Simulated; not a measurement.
# Relaxing glassy nearly rigid 75SiO2-25ZnO (mol %), from a frame at 1800 K (143 atoms), part 2 of 2

Aim: bring glassy nearly rigid 75SiO2-25ZnO (mol %), from a frame at 1800 K (143 atoms) to a nearby minimum of the energy and see what moves.

Kohn-Sham DFT, revPBE, PAW (set soft_2), plane waves.

The cell: 39 Si, 13 Zn and 91 O. The network of bonds at the start is that of the classical potential that made the cell. Only the Γ point is sampled, in a cell whose shortest periodic width is 13 Å.

So far, density (g/cm³): step 4 (distances and neighbours after relaxation) 2.71.

## (5) Single point at the relaxed geometry

The electronic structure is read at the final geometry, in a run of its own.

The input, input.yaml:

```yaml
crystal:
  lattice:
    - [12.7717, 0.0, 0.0]
    - [0.0, 12.7717, 0.0]
    - [0.0, 0.0, 12.7717]
  atoms:
    - { symbol: Si, position: [0.26142, 0.01534, 0.87344] }
    - { symbol: Si, position: [0.8409, 0.33866, 0.01776] }
    - { symbol: Si, position: [0.37589, 0.06797, 0.09853] }
    - { symbol: Si, position: [0.49773, 0.41711, 0.99209] }
    - { symbol: Si, position: [0.80416, 0.10615, 0.9686] }
    - { symbol: Si, position: [0.16316, 0.77195, 0.28074] }
    - { symbol: Si, position: [0.31735, 0.2436, 0.25665] }
    - { symbol: Si, position: [0.05623, 0.56242, 0.19288] }
    - { symbol: Si, position: [0.60179, 0.09745, 0.43985] }
    - { symbol: Si, position: [0.56133, 0.22837, 0.74522] }
    - { symbol: Si, position: [0.98906, 0.13965, 0.28284] }
    - { symbol: Si, position: [0.60812, 0.31879, 0.52198] }
    - { symbol: Si, position: [0.55698, 0.79341, 0.42722] }
    - { symbol: Si, position: [0.10122, 0.51807, 0.70294] }
    - { symbol: Si, position: [0.00813, 0.10967, 0.53572] }
    - { symbol: Si, position: [0.04272, 0.34333, 0.5284] }
    - { symbol: Si, position: [0.75469, 0.3773, 0.80726] }
    - { symbol: Si, position: [0.64277, 0.84735, 0.20443] }
    - { symbol: Si, position: [0.81099, 0.3928, 0.43554] }
    - { symbol: Si, position: [0.17113, 0.23484, 0.86791] }
    - { symbol: Si, position: [0.96489, 0.71914, 0.69382] }
    - { symbol: Si, position: [0.79247, 0.0124, 0.29738] }
    - { symbol: Si, position: [0.36723, 0.07684, 0.43115] }
    - { symbol: Si, position: [0.71524, 0.32948, 0.22061] }
    - { symbol: Si, position: [0.08323, 0.831, 0.87622] }
    - { symbol: Si, position: [0.93727, 0.83685, 0.28873] }
    - { symbol: Si, position: [0.36983, 0.35912, 0.82072] }
    - { symbol: Si, position: [0.75162, 0.61115, 0.71277] }
    - { symbol: Si, position: [0.10043, 0.34841, 0.30526] }
    - { symbol: Si, position: [0.34359, 0.55501, 0.68271] }
    - { symbol: Si, position: [0.48939, 0.42384, 0.22539] }
    - { symbol: Si, position: [0.4906, 0.9912, 0.79349] }
    [... 105 atom lines left out ...]
    - { symbol: O, position: [0.31054, 0.04249, 0.9892] }
    - { symbol: O, position: [0.05447, 0.26677, 0.82566] }
    - { symbol: O, position: [0.58289, 0.85813, 0.31995] }
    - { symbol: O, position: [0.51777, 0.91081, 0.69098] }
    - { symbol: O, position: [0.34642, 0.56257, 0.55697] }
    - { symbol: O, position: [0.61525, 0.04737, 0.55792] }
kpoints:
  mp_grid: { grid: [1, 1, 1] }
hamiltonian:
  xc: revpbe
scf:
  occupations: { method: fermi_dirac, width: 0.05 }
output:
  forces: true
  stress: true
  populations: true
  dos:
    method: { smearing: { sigma: 0.08 } }
    de: 0.1
    projected: { site_lists: { O: [O], Si: [Si], Zn: [Zn] } }
  eigenvalues: true
  write_density: true
  write_potential: true
  volumetric_format: npy
```

Started as:

```console
$ dft run input.yaml --threads 4 --pin off --max-ram 8192MiB --backend cpu --events-out ev --progress --plain --runs-dir out
```

Elapsed: 67 s, on 4 threads of Arm Neoverse V1, shared host; peak memory 3.2 GiB.

The program notes that the exchange-correlation potential is rough where the density is thin.

Read from the output:

* free energy: -119956.0430 eV
* free energy per atom: -838.8534 eV/atom
* SCF cycles: 10
* pressure: -0.4861 GPa
* r.m.s. force component: 0.00941 eV/Å
* longest force: 0.05117 eV/Å
* Fermi energy: 4.266 eV
* gap (highest filled to lowest empty level): 3.001 eV
* spilling of the projection: 0.01204

Löwdin charges by element and coordination (they lack the spilled electrons, 0.072 e an atom on average):

```
element  coordination  atoms  mean charge (e)  spread   least    most
      O           all     91           -0.850  0.0861   -1.02  -0.771
      O             2     75           -0.823  0.0643  -0.994  -0.771
      O             3     16           -0.977  0.0564   -1.02  -0.821
     Si           all     39             1.75  0.0322    1.70    1.81
     Zn           all     13             1.49  0.0143    1.46    1.52
     Zn             2      1             1.46       0    1.46    1.46
     Zn             3      8             1.49  0.0086    1.47    1.50
     Zn             4      4             1.50  0.0113    1.49    1.52
```

States in the cell by windows of 1 eV, zero at the Fermi level; the larger projections on atomic orbitals stand beside the total:

```
from (eV)  to (eV)  total    O p  Zn d  Si p
      -18      -17    1.5    0.0   0.0   0.2
      -17      -12    0.0    0.0   0.0   0.0
      -12      -11    5.2    3.4   0.0   0.2
      -11      -10   20.7   13.6   0.1   1.0
      -10       -9   23.4   15.8   0.5   1.9
       -9       -8   31.1   20.7   2.8   3.8
       -8       -7   93.6   49.7  30.3  10.9
       -7       -6   99.0   26.4  66.4   3.7
       -6       -5   84.5   56.4  15.3   5.9
       -5       -4  100.8   85.1   5.8   4.3
       -4       -3  119.0  107.8   4.2   2.7
       -3       -2   82.0   76.3   2.7   1.1
       -2       -1   16.7   15.3   0.7   0.3
       -1        1    0.0    0.0   0.0   0.0
        1        2    2.0    0.2   0.0   0.0
        2        3    7.3    1.1   0.1   0.4
        3        4   15.1    2.2   0.2   1.2
        4        5   19.0    1.8   0.0   3.2
```

The curve was stored every 0.100 eV, coarse against its broadening of 0.08 eV, so these counts are rough.

Between -22 and -18 eV lie 180 more states.

The levels nearest the highest filled one (over half full), pooled over k-points and spins:

```
level less the highest filled one (eV)  occupation
                                -0.388           2
                                -0.356           2
                                -0.297           2
                                -0.257           2
                                 -0.23           2
                                     0           2
                                  3.00           0
                                  3.66           0
                                  3.81           0
                                  4.31           0
                                  4.50           0
                                  4.66           0
```

Mean Löwdin charges: O -0.85, Si +1.75, Zn +1.49 e (they miss 1.2 % of the electrons, so they add up to more than the cell's charge).

Local excerpt of 13 atoms (numbers count through the whole input) about O134, which has 3 bonded neighbours where the commonest count for O is 2; x, y, z are measured from there.

```
atom      x      y      z  distance (Å)  bonds  Löwdin charge (e)
O134   0.00   0.00   0.00          0.00      3              -1.01
Si15  -1.02   1.22  -0.50          1.67      4               1.70
Zn46   1.88  -0.02   0.27          1.90      3               1.50
Zn47  -1.66  -1.27  -0.02          2.09      3               1.49
O107  -2.43   0.56   0.10          2.49      3              -0.99
 O76  -1.01   1.26  -2.14          2.68      2              -0.81
 O88  -0.66   2.70   0.08          2.78      2              -0.78
 O96   2.48  -2.01   0.06          3.19      3              -1.00
 O84   3.34   1.04  -0.26          3.50      2              -0.95
 O69  -0.95  -2.50   2.40          3.60      2              -0.82
O129   2.78  -0.62  -2.24          3.62      2              -0.80
O125  -2.01  -3.11   0.05          3.70      3              -0.98
 O67   1.40   1.29   3.20          3.72      2              -0.80
```

The column of bonds counts only the pairs O-Si within 2.08 Å, O-Zn within 2.50 Å; other neighbours, such as metal atoms beside each other in a compound, aren't counted, and periodic images can show an atom twice.

## (6) What came out

```json
{
 "energy change in the relaxation": "-323 meV/atom",
 "r.m.s. displacement": "0.524 Å",
 "largest displacement": "1.649 Å",
 "free energy per atom": "-838.8534 eV/atom",
 "pressure": "-0.4861 GPa",
 "r.m.s. force component": "0.00941 eV/Å",
 "gap (highest filled to lowest empty level)": "3.001 eV",
 "wall time of the 3 DFT runs": "15 min"
}
```

Relaxation lowers the energy by 323 meV/atom and moves atoms by 0.52 Å r.m.s.; the r.m.s. force component goes from 2.7 to 0.0094 eV/Å. By the final cutoffs 8 of 200 bonded pairs parted and 6 joined. First to last step the energy falls by 46.187 eV; the largest move, 1.65 Å, is that of Zn47. The O-Zn bonds change most in mean length: from 2.083 Å (spread 0.190) to 1.987 Å (spread 0.138), and their number from 45 to 42. Counting bonds as in the table, 82 % of O atoms have 2, all Si atoms have 4 and 62 % of Zn atoms have 3 bonded neighbours. Counting bonds to Si alone, not to Zn, 71 % of the oxygens join two of these atoms and 29 % one. The highest filled and lowest empty levels differ by 3.00 eV (at Γ alone); a semilocal functional tends to put such gaps too low. In a disordered cell it changes from sample to sample, and tail or defect levels can set it.

What to keep in mind: The starting topology of bonds comes from the classical model; in DFT 8 of its 200 bonded pairs passed out of the cutoffs and 6 came within them.

[Logs are printed without paths, hosts, clocks, repeated set-up lines and the standing remarks that a program may print on its own settings, such as how far it seeks lower states.]

[Hosts, paths, dates, database ids (printed as entryN), source tags and the programs' standing remarks are cut or masked in the printed files.]
